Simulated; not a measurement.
# How settings change the result for AlP(100) slab, H on both faces (288 atoms), part 2 of 2

One fixed geometry of AlP(100) slab, H on both faces (288 atoms) is solved on a ladder of settings. A setting counts as converged where the r.m.s. difference of forces stays under 1 % of the r.m.s. force.

Kohn-Sham DFT, PBE, PAW (set soft_2), plane waves.

The cell: 126 Al, 126 P and 36 H. Caps of real hydrogen don't mimic the fractional bonds of a polar compound. Beside vacuum, support functions can miss their usual error bounds without a warning. Only the Γ point is sampled, in a cell whose shortest periodic width is 12 Å.

So far. Step 8 (Isolated slab (cell lengthened by the program)): Forces differ from the reference by 20 meV/Å r.m.s., 5.7 % of their size; the energy by +1.2 meV/atom. It took 29 min and 38 cycles; the reference's time can't be set against it, since the two runs asked for unlike analyses. Step 9 (Cutoff 300 eV): Forces differ from the reference by 11 meV/Å r.m.s., 3.1 % of their size, over a tolerance of 1 %; the energy by +34 meV/atom. The setting is coarser than the default on purpose.

## Step 11: What the reference run shows

The comparisons rest on this run, so its electronic structure is set out here.

Length of the force by element:

| element | coordination | atoms | mean length of the force (eV/Å) | spread | least | most |
| --- | --- | --- | --- | --- | --- | --- |
| Al | all | 126 | 0.502 | 0.232 | 0.0924 | 1.49 |
| H | all | 36 | 0.640 | 0.274 | 0.267 | 1.30 |
| P | all | 126 | 0.534 | 0.291 | 0.103 | 1.84 |

Löwdin charges by element (they lack the spilled electrons, 0.031 e an atom on average):

| element | coordination | atoms | mean charge (e) | spread | least | most |
| --- | --- | --- | --- | --- | --- | --- |
| Al | all | 126 | 0.411 | 0.0251 | 0.330 | 0.477 |
| H | all | 36 | -0.0497 | 0.0593 | -0.128 | 0.0228 |
| P | all | 126 | -0.325 | 0.109 | -0.377 | 0.0892 |

By region:

| region | atoms | mean length of the force (eV/Å) |
| --- | --- | --- |
| slab | 252 | 0.518 |
| hydrogen | 36 | 0.64 |

States in the cell by windows of 0.5 eV, zero at the Fermi level; the larger projections on atomic orbitals stand beside the total:

| from (eV) | to (eV) | total | P p | Al p | Al s | P s |
| --- | --- | --- | --- | --- | --- | --- |
| -10 | -9.5 | 0.8 | 0.1 | 0.2 | 0.0 | 0.4 |
| -9.5 | -9 | 9.3 | 4.0 | 0.2 | 0.2 | 0.3 |
| -9 | -8.5 | 2.4 | 1.0 | 0.0 | 0.0 | 0.1 |
| -8.5 | -8 | 1.3 | 0.7 | 0.0 | 0.3 | 0.1 |
| -8 | -7.5 | 17.7 | 8.0 | 1.0 | 4.5 | 0.6 |
| -7.5 | -7 | 11.6 | 5.4 | 1.3 | 2.9 | 0.4 |
| -7 | -6.5 | 51.2 | 23.8 | 5.8 | 11.9 | 1.3 |
| -6.5 | -6 | 71.6 | 39.4 | 7.5 | 20.3 | 2.5 |
| -6 | -5.5 | 60.3 | 34.2 | 7.1 | 13.8 | 4.0 |
| -5.5 | -5 | 49.4 | 29.1 | 8.8 | 6.9 | 3.6 |
| -5 | -4.5 | 58.6 | 35.4 | 16.1 | 3.5 | 2.0 |
| -4.5 | -4 | 59.7 | 37.1 | 15.7 | 3.3 | 1.6 |
| -4 | -3.5 | 60.0 | 38.9 | 15.9 | 2.5 | 0.9 |
| -3.5 | -3 | 85.0 | 58.5 | 22.2 | 2.0 | 0.8 |
| -3 | -2.5 | 101.8 | 72.9 | 25.3 | 1.5 | 0.7 |
| -2.5 | -2 | 69.8 | 53.0 | 14.3 | 0.8 | 0.5 |
| -2 | -1.5 | 55.4 | 40.6 | 10.3 | 0.8 | 0.2 |
| -1.5 | -1 | 20.4 | 15.8 | 3.1 | 0.2 | 0.1 |
| -1 | -0.5 | 1.5 | 0.3 | 0.7 | 0.1 | 0.2 |
| -0.5 | 0 | 5.9 | 1.0 | 1.9 | 0.2 | 0.4 |
| 0 | 0.5 | 31.2 | 5.3 | 10.3 | 2.4 | 3.8 |
| 0.5 | 1 | 25.4 | 2.8 | 10.3 | 4.0 | 3.5 |
| 1 | 1.5 | 56.7 | 7.9 | 21.0 | 9.5 | 6.5 |
| 1.5 | 2 | 90.9 | 13.1 | 30.4 | 17.2 | 11.4 |
| 2 | 2.5 | 81.6 | 12.1 | 25.2 | 15.5 | 9.5 |
| 2.5 | 3 | 62.4 | 10.4 | 21.7 | 9.1 | 4.0 |

Between -15 and -10 eV lie 251 more states.

The levels nearest the highest filled one (over half full), pooled over k-points and spins:

| level less the highest filled one (eV) | occupation |
| --- | --- |
| -1.29 | 2 |
| -1.25 | 2 |
| -1.21 | 2 |
| -1.18 | 2 |
| -0.542 | 2 |
| 0 | 1.48 |
| 0.0233 | 0.982 |
| 0.0287 | 0.861 |
| 0.0497 | 0.442 |
| 0.0741 | 0.145 |
| 0.0908 | 0.054 |
| 0.104 | 0.021 |

Planar average of the electrostatic potential energy along the normal, with the Fermi level as zero, after a running mean with a triangular window 4 Å wide at its base:

| height (Å) | potential energy (eV) |
| --- | --- |
| 0.0 | 3.07 |
| 1.4 | 2.64 |
| 2.8 | 2.04 |
| 4.2 | -0.45 |
| 5.5 | -4.61 |
| 6.9 | -5.46 |
| 8.4 | -5.37 |
| 9.7 | -4.88 |
| 11.1 | -4.95 |
| 12.4 | -4.63 |
| 13.9 | -4.77 |
| 15.3 | -4.39 |
| 16.6 | -4.59 |
| 18.0 | -4.33 |
| 19.4 | -4.55 |
| 20.8 | -4.25 |
| 22.1 | -4.50 |
| 23.5 | -4.17 |
| 25.0 | -4.36 |
| 26.3 | -4.06 |
| 27.7 | -4.30 |
| 29.0 | -4.02 |
| 30.5 | -4.22 |
| 31.9 | -3.92 |
| 33.2 | -4.17 |
| 34.6 | -3.89 |
| 36.1 | -4.04 |
| 37.4 | -3.75 |
| 38.8 | -4.00 |
| 40.1 | -3.78 |
| 41.6 | -3.88 |
| 42.9 | -1.52 |
| 44.3 | 2.04 |
| 45.6 | 3.77 |
| 47.1 | 3.54 |
| 48.5 | 3.11 |

ELF in the ca plane at fractional y = 0.000, with atoms of Al and P and H within 0.2 Å of it. It is the smooth field of the valence electrons, not physical close to the nuclei.

Ten even steps from '0' (0.00) to '9' (0.95), each cell a mean:
```
731586300000268951277520000037884137751000025
500487410000258820068630000036871017752000015
964675200001269985576410000137998567630000026
997642000011248998753100011125999865200001113
664210000122002575310000013101266521000012200
442100000121020143100000013001034210000012201
986420000122014887531000012102688642100002201
987764100011269998765300001138999776420000125
721586300000268962277520000147984147741000015
500486400000258830068630000036861027751000015
975675200001269985576410000137998567630000025
997642000011249998753100011126999865200001213
654100000121001565310000012000266421000012200
442000000121010143100000013001034210000012201
986420000122014887531000012102698642100001211
987763100011269998765200001137999776410000125
731586300000268962277520000147984147741000015
400486400000258830068630000036861028751000015
964675200001269985577410000147997467630000026
997641000012148998753100011126999864200001213
664210000122011565310000012001366421000012200
342000000121010243100000013001034210000012201
986420000122125887531000012102698753100001211
998653100011269998765200001137999876420000125
```
Columns run along c (16.0 Å, from fractional 0.45 to 0.78 of the cell), rows up along a (11.6 Å). Atoms in or near the plane, at fractional coordinates: P at (0.46, 0.27), Al at (0.54, 0.10), P at (0.57, 0.27), Al at (0.65, 0.10), P at (0.68, 0.27), Al at (0.77, 0.10), P at (0.46, 0.60), Al at (0.54, 0.43), P at (0.57, 0.60), Al at (0.65, 0.43), P at (0.68, 0.60), Al at (0.77, 0.44), P at (0.46, 0.93), Al at (0.54, 0.76) and more.

Electrostatic potential energy in the ca plane at fractional y = 0.000, with atoms of Al and P and H within 0.2 Å of it. With pseudopotentials it is smooth inside the atoms' cores, unlike the true potential.

Ten even steps from '0' (-55 eV) to '9' (8 eV), each cell a mean:
```
6999999999983003799999999996100589999999998500
5999999999971001799999999995000389999999998400
8999999999885225899999999997423799999999998743
9999999877778889999999987778888999999998777888
9999999767767999999999976776899999999986776789
9999999768867999999999867886799999999986787689
9999999876678999999999976767899999999987676799
8999999998887667999999998888766899999999888866
6999999999983003899999999997201589999999998510
5999999999971001799999999996000389999999998300
7999999999986336899999999998423799999999998742
9999999987778889999999987778888999999998777888
9999999767767999999999876776899999999986776789
9999999768867999999999867886799999999976787689
9999999876768899999999976767899999999987676789
9999999988887668999999998888767899999998888866
7999999999983003899999999997201589999999998510
6999999999971001799999999996000389999999998300
7999999999985335899999999997423699999999998632
9999999977778889999999987778888999999998777888
9999999867767999999999876776899999999986776789
9999999768876899999999867886799999999976787689
9999999876768999999999986767899999999987676799
8999999988888778999999998888767899999998888876
```
Columns run along c (16.0 Å, from fractional 0.36 to 0.69 of the cell; values clipped at the 3rd and 97th percentile), rows up along a (11.6 Å). Atoms in or near the plane, at fractional coordinates: Al at (0.43, 0.10), P at (0.46, 0.27), Al at (0.54, 0.10), P at (0.57, 0.27), Al at (0.65, 0.10), P at (0.68, 0.27), Al at (0.43, 0.43), P at (0.46, 0.60), Al at (0.54, 0.43), P at (0.57, 0.60), Al at (0.65, 0.43), P at (0.68, 0.60), Al at (0.43, 0.77), P at (0.46, 0.93) and more.

Mean Löwdin charges: Al +0.41, H -0.05, P -0.32 e (they miss 0.87 % of the electrons, so they add up to more than the cell's charge). Charges this small depend on the projection, at times even in sign. The potential slopes across the vacuum by 0.32 eV/Å: the slab bears a dipole, and with periodic images along the normal there is no flat vacuum level to read.

## Step 12: Local order

Bonds and neighbours are counted at the geometry of the runs.

Normalised to the volume that the atoms fill. g(r), total and by pair (bins of 0.2 Å):

| r (Å) | total | Al-Al | Al-P | Al-H | P-P | P-H | H-H |
| --- | --- | --- | --- | --- | --- | --- | --- |
| 1.20 | 0.23 | 0.00 | 0.00 | 0.00 | 0.00 | 0.00 | 14.45 |
| 1.40 | 0.55 | 0.00 | 0.00 | 0.00 | 0.00 | 4.22 | 5.36 |
| 1.60 | 0.55 | 0.00 | 0.00 | 3.47 | 0.00 | 0.00 | 11.20 |
| 1.80 | 0.00 | 0.00 | 0.00 | 0.00 | 0.00 | 0.00 | 0.00 |
| 2.00 | 0.00 | 0.00 | 0.00 | 0.00 | 0.00 | 0.00 | 0.00 |
| 2.20 | 0.07 | 0.00 | 0.16 | 0.00 | 0.00 | 0.00 | 0.65 |
| 2.40 | 4.57 | 0.00 | 11.75 | 0.00 | 0.00 | 0.00 | 4.94 |
| 2.60 | 0.08 | 0.00 | 0.00 | 0.07 | 0.00 | 0.00 | 4.54 |
| 2.80 | 0.24 | 0.00 | 0.00 | 1.09 | 0.00 | 1.08 | 0.00 |
| 3.00 | 0.00 | 0.00 | 0.00 | 0.00 | 0.00 | 0.00 | 0.00 |
| 3.20 | 0.37 | 0.00 | 0.00 | 1.75 | 0.00 | 1.63 | 0.00 |
| 3.40 | 0.00 | 0.00 | 0.00 | 0.00 | 0.00 | 0.00 | 0.00 |
| 3.60 | 0.00 | 0.00 | 0.00 | 0.00 | 0.00 | 0.00 | 0.00 |
| 3.80 | 4.82 | 12.02 | 0.00 | 0.00 | 11.92 | 0.06 | 14.69 |
| 4.00 | 0.85 | 1.19 | 0.00 | 1.09 | 1.28 | 1.65 | 4.98 |
| 4.20 | 0.43 | 0.00 | 0.00 | 1.99 | 0.00 | 1.43 | 3.69 |
| 4.40 | 0.58 | 0.00 | 1.48 | 0.00 | 0.00 | 0.00 | 1.18 |
| 4.60 | 3.15 | 0.00 | 7.99 | 0.09 | 0.00 | 0.00 | 4.61 |
| 4.80 | 0.16 | 0.00 | 0.00 | 0.69 | 0.00 | 0.75 | 0.00 |
| 5.00 | 0.14 | 0.00 | 0.00 | 0.35 | 0.00 | 0.92 | 0.00 |
| 5.20 | 0.17 | 0.00 | 0.00 | 0.95 | 0.00 | 0.42 | 1.14 |
| 5.40 | 1.28 | 3.04 | 0.00 | 0.00 | 2.99 | 0.00 | 8.23 |
| 5.60 | 0.12 | 0.26 | 0.00 | 0.00 | 0.31 | 0.00 | 0.88 |
| 5.80 | 0.17 | 0.00 | 0.20 | 0.77 | 0.00 | 0.06 | 0.00 |
| 6.00 | 2.08 | 0.00 | 5.16 | 0.25 | 0.00 | 0.67 | 0.00 |
| 6.20 | 0.14 | 0.00 | 0.00 | 0.67 | 0.00 | 0.49 | 0.79 |
| 6.40 | 0.28 | 0.00 | 0.00 | 0.82 | 0.00 | 1.45 | 2.18 |
| 6.60 | 2.13 | 5.36 | 0.00 | 0.44 | 5.21 | 0.28 | 1.37 |

Bonds by pair of elements; cutoffs follow the first minimum of g(r), held within bounds set by covalent radii, and pairs that aren't listed don't count as bonded:

| pair A-B | cutoff (Å) | bonds | mean length (Å) | spread (Å) | shortest (Å) | B about A | A about B |
| --- | --- | --- | --- | --- | --- | --- | --- |
| Al-P | 2.83 | 486 | 2.37 | 0.029 | 2.29 | 3.86 | 3.86 |
| Al-H | 2.02 | 18 | 1.58 | 0.024 | 1.53 | 0.143 | 0.5 |
| P-H | 1.73 | 18 | 1.43 | 0.032 | 1.37 | 0.143 | 0.5 |

How many atoms have how many bonded neighbours:

| element | mean | 1 | 4 |
| --- | --- | --- | --- |
| Al | 4 | 0 | 126 |
| H | 1 | 36 | 0 |
| P | 4 | 0 | 126 |

Bond angles, per cent of each kind in bins of 5°:

| angle (°) | P-Al-P | Al-P-Al | Al-P-H | H-Al-P |
| --- | --- | --- | --- | --- |
| 105–110 | 69.9 | 69.3 | 66.7 | 61.1 |
| 110–115 | 30.1 | 30.7 | 33.3 | 38.9 |

Bond angles (no mean is given where the spread exceeds 20°):

| angle | count | mean (°) | spread (°) |
| --- | --- | --- | --- |
| P-Al-P | 711 | 110 | 1.1 |
| Al-P-Al | 711 | 110 | 1.1 |
| Al-P-H | 36 | 110 | 1.5 |
| H-Al-P | 36 | 110 | 1.2 |
| H-P-H | 9 | 109 | 1.7 |

For some of the pairs, g(r) has its first main peak near 3.86 Å (Al-Al), 2.36 Å (Al-P), 1.58 Å (Al-H), 3.86 Å (P-P) and 1.43 Å (P-H). By these cutoffs all Al atoms have 4, all H atoms have 1 and all P atoms have 4 bonded neighbours. The P-Al-P angle averages 110° with a spread of 1.1°.

The surroundings of P86, whose charge lies farthest from its element's mean, nearest first, numbered as they follow in the input and with coordinates relative to it.

| atom | x | y | z | distance (Å) | bonds | Löwdin charge (e) | Fx | Fy | Fz (eV/Å) |
| --- | --- | --- | --- | --- | --- | --- | --- | --- | --- |
| P86 | 0.00 | 0.00 | 0.00 | 0.00 | 4 | 0.09 | 0.57 | -0.29 | 1.52 |
| H266 | -1.15 | -0.02 | -0.78 | 1.38 | 1 | 0.02 | -0.30 | 0.00 | -0.72 |
| H265 | 1.17 | 0.00 | -0.80 | 1.41 | 1 | 0.02 | -0.26 | 0.02 | -0.36 |
| Al113 | 0.03 | 1.91 | 1.41 | 2.38 | 4 | 0.35 | -0.23 | 0.22 | -0.02 |
| Al85 | 0.04 | -1.99 | 1.39 | 2.43 | 4 | 0.34 | -0.29 | 0.44 | 0.43 |
| H253 | -2.72 | -0.03 | -0.83 | 2.84 | 1 | 0.02 | -0.62 | 0.03 | -0.06 |
| H278 | 2.74 | -0.01 | -0.79 | 2.85 | 1 | 0.02 | -0.52 | 0.02 | -0.96 |
| P2 | -3.84 | -0.01 | 0.07 | 3.84 | 4 | 0.05 | 0.12 | -0.06 | -0.13 |
| P170 | 3.85 | -0.01 | 0.01 | 3.85 | 4 | 0.06 | 0.89 | -0.26 | 1.37 |
| P200 | 1.93 | 1.90 | 2.75 | 3.86 | 4 | -0.35 | 0.43 | -0.29 | -0.56 |
| P116 | -1.91 | 1.95 | 2.73 | 3.86 | 4 | -0.35 | -0.25 | -0.45 | -0.42 |
| P114 | 0.05 | 3.87 | 0.01 | 3.87 | 4 | 0.06 | -1.40 | -0.32 | 1.14 |
| P142 | 0.00 | -3.88 | 0.02 | 3.88 | 4 | 0.07 | 0.14 | -0.18 | 0.66 |
| P88 | -1.93 | -1.96 | 2.76 | 3.89 | 4 | -0.34 | 0.00 | -0.03 | -0.83 |
| P172 | 1.97 | -1.94 | 2.77 | 3.91 | 4 | -0.35 | -0.22 | -0.30 | -0.57 |

The column of bonds counts only the pairs Al-P within 2.83 Å, Al-H within 2.02 Å, P-H within 1.73 Å; other neighbours, such as metal atoms beside each other in a compound, aren't counted, and periodic images can show an atom twice.

## Step 13: Results

| Item | Value |
| --- | --- |
| free energy per atom | -568.1466 eV/atom |
| r.m.s. force component | 0.3446 eV/Å |
| wall time of the 6 DFT runs | 64 min |

**Reading.** Tightening the reference moves its forces by 5.7 % with cutting off the images along the normal, so it isn't converged in the treatment of images. No finished run tests a higher cutoff or a denser k-mesh on its own, so convergence there is open, and in a cell without a clear gap sampling can be the largest error. Of the other numerical variants, support functions medium (0.24 %) stays within 1 % of the reference; cutoff 300 eV (3.1 %) and cutoff 250 eV (8.9 %) lie over 1 %. The change to functional revPBE moves the forces by 13 meV/Å r.m.s. (3.9 %). At 288 atoms the run with support functions medium takes roughly 1.8 times the time of plane waves (whose run also made extra analyses, so the like-for-like ratio is larger), in 51 SCF cycles against 44. Differences between support functions and plane waves include what basis error the plane-wave run still has.

In the run with isolated slab (cell lengthened by the program): the potential stands 4.50 eV above the Fermi level over the upper face and 1.67 eV under the lower one: the slab bears a dipole, and each value reads the work function of its face. In the reference run: 6 levels are partly filled by over 2 % (at Γ alone), and the list of levels jumps by 0.63 eV between -1.18 and -0.54 eV: the Fermi level sits among few, sparse states, as at a band edge, among defect levels or in a metal whose levels bunch into shells on a coarse mesh. Counting bonds as in the table, all Al atoms have 4, all H atoms have 1 and all P atoms have 4 bonded neighbours.

What to keep in mind: The geometry was built by rule, was displaced at random and isn't relaxed at this level: its force components are 0.34 eV/Å r.m.s. The slab bears a dipole and has periodic images along its normal, so a spurious field crosses the vacuum.

Wall times in the study that this comes from, which may hold more runs than are used here (Al7P7H2, 288 atoms, k-mesh 1×1×1), all on 8 threads of Arm Neoverse V1, shared host:

| run | level | cutoff | runs | wall time |
| --- | --- | --- | --- | --- |
| SCF and DOS | PBE | 420 eV | 2 | 7 to 29 min each |
| SCF and DOS | PBE, medium-accuracy support functions | 420 eV | 1 | 13 min |
| SCF and DOS | revPBE | 420 eV | 1 | 7.9 min |
| SCF and DOS (altered settings) | PBE | 250 eV | 1 | 3.4 min |
| SCF and DOS (altered settings) | PBE | 300 eV | 1 | 4.3 min |

[Logs are printed without paths, hosts, clocks, repeated set-up lines and the standing remarks that a program may print on its own settings, such as how far it seeks lower states.]

[Hosts, paths, dates, database ids (printed as entryN), source tags and the programs' standing remarks are cut or masked in the printed files.]
